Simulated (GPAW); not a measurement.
# W2NS2 MXene monolayer in an electric field, part 2 of 3

Aim: the dipole that a field along the normal induces in W2NS2 MXene monolayer.

GPAW 26.7.0; GPAW, PAW setups; layer in a repeated cell with vacuum, relaxation of atoms and in-plane cell (the session's first sound run).

So far, upper work function (eV): step 3 (the slab's potential) 5.00.

## (5) In a field

Level of this step: GPAW, PAW setups; slab in vacuum (GPAW).

run.py reads:

```python
import json
import numpy as np
from ase import Atoms
from gpaw import GPAW, PW
from gpaw.external import ConstantElectricField

slab = Atoms(
    ['S', 'W', 'N', 'W', 'S'],
    positions=[
        [0.00000, 1.73392, 8.00000],
        [1.50162, 0.86696, 9.66084],
        [-0.00000, -0.00000, 11.08102],
        [0.00000, 1.73392, 12.50122],
        [1.50162, 0.86696, 14.16206]],
    cell=[[3.00324, 0.0, 0.0], [-1.50162, 2.60088, 0.0], [0.0, 0.0, 22.1621]],
    pbc=[True, True, False])

slab.calc = GPAW(mode=PW(500), xc='PBE', kpts={'size': (12, 12, 1), 'gamma': True},
                 occupations={'name': 'fermi-dirac', 'width': 0.05}, nbands='160%',
                 convergence={'density': 1e-05}, maxiter=200,
                 poissonsolver={'dipolelayer': 'xy'},
                 external=ConstantElectricField(-0.1, [0, 0, 1]),
                 symmetry={'tolerance': 1e-3}, txt='slab.txt')
result = {}
energy = slab.get_potential_energy()
fermi = slab.calc.get_fermi_level()
v = slab.calc.get_electrostatic_potential().mean((0, 1)) - fermi
n = slab.calc.get_pseudo_density().mean((0, 1))
L = slab.cell[2, 2]
z = np.arange(len(v)) * L / len(v)
low, high = slab.positions[:, 2].min(), slab.positions[:, 2].max()
below, above = np.interp([low - 5.8, high + 5.8], z, v)
slopes = [np.interp(x, z, np.gradient(v, z)) for x in (low - 5.8, high + 5.8)]
eps = np.array([[slab.calc.get_eigenvalues(k, s) for k in range(len(slab.calc.get_ibz_k_points()))]
                for s in range(slab.calc.get_number_of_spins())]) - fermi
top, bottom = eps[eps < 0].max(), eps[eps > 0].min()
dipole = slab.get_dipole_moment()[2]
print(f'energy {energy:.4f} eV, Fermi level {fermi:.4f} eV, dipole {dipole:.5f} e A')
print(f'potential 5.8 A off the faces, from the Fermi level: lower {below:.4f} eV, upper {above:.4f} eV')
print(f'slope of the potential there: lower {slopes[0]:.5f}, upper {slopes[1]:.5f} eV/A')
print(f'nearest levels on the mesh: {top:.4f} and {bottom:.4f} eV')
print('magnetic moment', round(slab.get_magnetic_moment(), 3))
result.update(energy=energy, fermi=fermi, dipole=dipole, below=below, above=above, slopes=slopes, edges=[top, bottom],
              z=z.tolist(), v=v.tolist(), n=n.tolist(), positions=slab.positions.tolist(),
              forces=slab.get_forces(apply_constraint=False).tolist(), moments=slab.get_magnetic_moments().tolist())
json.dump(result, open('result.json', 'w'))
```

Run with:

```bash
OMP_NUM_THREADS=1 OPENBLAS_NUM_THREADS=1 python run.py
```

The log of the run:

```text
energy -40.2735 eV, Fermi level 1.7412 eV, dipole -0.03575 e A
potential 5.8 A off the faces, from the Fermi level: lower 4.5767 eV, upper 5.4052 eV
slope of the potential there: lower -0.00004, upper -0.00015 eV/A
nearest levels on the mesh: -0.0486 and 0.0010 eV
magnetic moment 0.0
```

Wall time 4 min (1 thread of Arm Neoverse V1, shared host); peak memory 0.51 GiB.

This step gave:

* dipole along the normal: -0.03575 e·Å
* levels nearest the Fermi level on the mesh: -0.04859, 9.59e-4 eV from the Fermi level
* potential below the slab, the applied field's own ramp left out: 4.577 eV from the Fermi level
* potential above the slab, the applied field's own ramp left out: 5.405 eV from the Fermi level

Table of electrostatic potential energy of an electron (without an applied field's), less the Fermi level, planar mean by z:

```
z (Å)  electrostatic potential energy of an electron (without an applied field's), less the Fermi level, planar mean (eV)
  0.0                                                                                                                4.99
  0.5                                                                                                                4.58
  1.0                                                                                                                4.58
  1.5                                                                                                                4.58
  2.0                                                                                                                4.58
  2.5                                                                                                                4.58
  3.0                                                                                                                4.58
  3.5                                                                                                                4.58
  4.0                                                                                                                4.58
  4.5                                                                                                                4.57
  5.0                                                                                                                4.57
  5.5                                                                                                                4.55
  6.0                                                                                                                4.47
  6.5                                                                                                                4.07
  7.0                                                                                                                2.13
  7.5                                                                                                               -6.49
  8.0                                                                                                               -22.2
  8.5                                                                                                               -9.02
  9.0                                                                                                               -10.4
  9.5                                                                                                               -26.0
 10.0                                                                                                               -20.7
 10.5                                                                                                               -7.20
 11.0                                                                                                               -12.9
 11.5                                                                                                               -6.76
 12.0                                                                                                               -14.8
 12.5                                                                                                               -27.4
 13.0                                                                                                               -14.7
 13.5                                                                                                               -6.50
 14.0                                                                                                               -19.1
 14.5                                                                                                               -11.6
 15.0                                                                                                                1.24
 15.5                                                                                                                4.53
 16.0                                                                                                                5.21
 16.5                                                                                                                5.36
 17.0                                                                                                                5.39
 17.5                                                                                                                5.40
 18.0                                                                                                                5.40
 18.5                                                                                                                5.40
 19.0                                                                                                                5.40
 19.5                                                                                                                5.41
 20.0                                                                                                                5.41
 20.5                                                                                                                5.41
 21.0                                                                                                                5.41
 21.5                                                                                                                5.41
 22.0                                                                                                                5.18
```

The dipole is now -0.0358 e Å, against -6.5e-4 in the run without a field.

## (6) In a field

Changes to run.py since step 5:

```diff
@@ -21,3 +21,3 @@
                  poissonsolver={'dipolelayer': 'xy'},
-                 external=ConstantElectricField(-0.1, [0, 0, 1]),
+                 external=ConstantElectricField(-0.05, [0, 0, 1]),
                  symmetry={'tolerance': 1e-3}, txt='slab.txt')
```

The log of the run:

```text
energy -40.2721 eV, Fermi level 1.7413 eV, dipole -0.01789 e A
potential 5.8 A off the faces, from the Fermi level: lower 4.7834 eV, upper 5.1978 eV
slope of the potential there: lower 0.00001, upper -0.00011 eV/A
nearest levels on the mesh: -0.0486 and 0.0010 eV
magnetic moment 0.0
```

Elapsed: 4.1 min, on 1 thread; peak memory 0.51 GiB.

## (7) In a field

Changes to run.py since step 6:

```diff
@@ -21,3 +21,3 @@
                  poissonsolver={'dipolelayer': 'xy'},
-                 external=ConstantElectricField(-0.05, [0, 0, 1]),
+                 external=ConstantElectricField(0.05, [0, 0, 1]),
                  symmetry={'tolerance': 1e-3}, txt='slab.txt')
```

The log of the run:

```text
energy -40.2721 eV, Fermi level 1.7413 eV, dipole 0.01789 e A
potential 5.8 A off the faces, from the Fermi level: lower 5.1978 eV, upper 4.7834 eV
slope of the potential there: lower 0.00011, upper -0.00001 eV/A
nearest levels on the mesh: -0.0486 and 0.0010 eV
magnetic moment 0.0
```

Run time: 4.1 min. Hardware: 1 thread; peak memory 0.51 GiB.

## (8) Field on

Changes to run.py since step 7:

```diff
@@ -21,3 +21,3 @@
                  poissonsolver={'dipolelayer': 'xy'},
-                 external=ConstantElectricField(0.05, [0, 0, 1]),
+                 external=ConstantElectricField(0.1, [0, 0, 1]),
                  symmetry={'tolerance': 1e-3}, txt='slab.txt')
```

The log of the run:

```text
energy -40.2735 eV, Fermi level 1.7412 eV, dipole 0.03575 e A
potential 5.8 A off the faces, from the Fermi level: lower 5.4052 eV, upper 4.5767 eV
slope of the potential there: lower 0.00015, upper 0.00004 eV/A
nearest levels on the mesh: -0.0486 and 0.0010 eV
magnetic moment 0.0
```

Run time: 4.1 min. Hardware: 1 thread; peak memory 0.51 GiB.

The electrostatic potential energy of an electron (without an applied field's), less the Fermi level, planar mean oscillates, so the rows of the table below give means over windows of 1.94 Å about each position, cut where the curve ends. Its maxima inside the range that stand out by 2 % of the span (Å: eV): 8.7: -6.36, 10.6: -6.50, 11.5: -6.59, 13.5: -6.83. Its minima: 8.0: -21.8, 9.7: -27.5, 11.1: -13.7, 12.5: -27.8, 14.1: -22.4.

The electrostatic potential energy of an electron (without an applied field's), less the Fermi level, planar mean by z; means over each step:

```
z (Å)  electrostatic potential energy of an electron (without an applied field's), less the Fermi level, planar mean (eV)
 0.97                                                                                                                5.36
 2.91                                                                                                                5.40
 4.85                                                                                                                5.39
 6.79                                                                                                                1.34
 8.73                                                                                                               -15.8
10.67                                                                                                               -12.5
12.61                                                                                                               -16.4
14.55                                                                                                               -8.30
16.49                                                                                                                4.44
18.43                                                                                                                4.58
20.37                                                                                                                4.58
```

The dipole is now 0.0358 e Å, against -6.5e-4 in the run without a field.

## (9) Field on

Changes to run.py since step 8:

```diff
@@ -21,3 +21,3 @@
                  poissonsolver={'dipolelayer': 'xy'},
-                 external=ConstantElectricField(0.1, [0, 0, 1]),
+                 external=ConstantElectricField(0.2, [0, 0, 1]),
                  symmetry={'tolerance': 1e-3}, txt='slab.txt')
```

The log of the run:

```text
energy -40.2788 eV, Fermi level 1.7400 eV, dipole 0.07152 e A
potential 5.8 A off the faces, from the Fermi level: lower 5.8214 eV, upper 4.1643 eV
slope of the potential there: lower 0.00024, upper 0.00013 eV/A
nearest levels on the mesh: -0.0485 and 0.0009 eV
magnetic moment 0.0
```

Run time: 4.1 min. Hardware: 1 thread; peak memory 0.51 GiB.

The electrostatic potential energy of an electron (without an applied field's), less the Fermi level, planar mean oscillates, so the rows of the table below give means over windows of 1.94 Å about each position, cut where the curve ends. Its maxima inside the range that stand out by 2 % of the span (Å: eV): 1.1: 5.82, 8.7: -6.12, 10.6: -6.45, 11.5: -6.63, 13.5: -7.07. Its minima: 8.0: -21.5, 9.7: -27.3, 11.1: -13.7, 12.5: -27.9, 14.1: -22.7.

Table of electrostatic potential energy of an electron (without an applied field's), less the Fermi level, planar mean by z; means over each step:

z (Å), electrostatic potential energy of an electron (without an applied field's), less the Fermi level, planar mean (eV) and a bar from the least value:
```
     0.97        5.7 ##############################
     2.91        5.8 ##############################
     4.85        5.8 ##############################
     6.79        1.7 #########################
     8.73      -15.5 #
    10.67      -12.5 #####
    12.61      -16.6 
    14.55       -8.6 ###########
    16.49        4.0 ############################
    18.43        4.2 ############################
    20.37        4.2 ############################
```

The dipole is now 0.0715 e Å, against -6.5e-4 in the run without a field.

## (10) In a field

Changes to run.py since step 9:

```diff
@@ -21,3 +21,3 @@
                  poissonsolver={'dipolelayer': 'xy'},
-                 external=ConstantElectricField(0.2, [0, 0, 1]),
+                 external=ConstantElectricField(0.3, [0, 0, 1]),
                  symmetry={'tolerance': 1e-3}, txt='slab.txt')
```

The log of the run:

```text
energy -40.2878 eV, Fermi level 1.7381 eV, dipole 0.10730 e A
potential 5.8 A off the faces, from the Fermi level: lower 6.2392 eV, upper 3.7531 eV
slope of the potential there: lower 0.00033, upper 0.00023 eV/A
nearest levels on the mesh: -0.0484 and 0.0009 eV
magnetic moment 0.0
```

Elapsed: 4.3 min, on 1 thread; peak memory 0.51 GiB.

[end of part 2 of 3]

[Logs are printed without paths, hosts, clocks, repeated set-up lines and the standing remarks that a program may print on its own settings, such as how far it seeks lower states.]

[Hosts, paths, dates, database ids (printed as entryN), source tags and the programs' standing remarks are cut or masked in the printed files.]
